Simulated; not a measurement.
# Calculated records

## Structural relaxation of Cu(111)/C(111) interface (72 atoms)

The cell holds 72 atoms: 18 Cu and 54 C. Cell: a = 6.718 Å, b = 7.618 Å, c = 10.557 Å, α = 90.0°, β = 90.0°, γ = 100.9°. It derives from Cu and C. fcc Cu(111), 2 repeat layers, 9 surface cells, strained -0.66 and -0.66 %; diamond-structure C(111), 3 layers, 9 cells, +0.67 and +0.67 %; outer planes 2.18 A apart and 1.67 A at the second interface of the periodic stack, displaced by a Gaussian of 0.02 A; then relaxed. Regions: Cu, 18 atoms (18 Cu); C, 54 atoms (54 C). The structure's axis is c.

* method: Kohn-Sham DFT, PBE, PAW (set soft_2), plane waves
* program: unnamed code
* settings of one run: cutoff 420 eV, 2×2×1 k-mesh, Fermi-Dirac occupations, smearing width 0.05 eV, threads 4, repeats 1×1×1
* cost: 3 runs, 3.9 min in all on 4 threads of Arm Neoverse V2, shared host (the runs of this entry)
* notes: The host structure and its lattice constant were typed by rule, without a check against the phase diagram.
* energy change in the relaxation: -84.32 meV/atom
* r.m.s. displacement: 0.4063 Å
* largest displacement: 0.7779 Å
* free energy per atom: -1844.0994 eV/atom
* density: 5.61 g/cm³
* pressure: -2.315 GPa
* r.m.s. force component: 0.0124 eV/Å
* spacing of highest filled and lowest empty level: 0.7308 eV
* wall time of the 3 DFT runs: 3.9 min

Relaxation lowers the energy by 84.3 meV/atom and moves atoms by 0.41 Å r.m.s.; the r.m.s. force component goes from 1.1 to 0.012 eV/Å. First to last step the energy falls by 6.071 eV; the largest move, 0.78 Å, is that of Cu13, with 3 other atoms within 2 % of it.

[Hosts, paths, dates, database ids (printed as entryN), source tags and the programs' standing remarks are cut or masked in the printed files.]
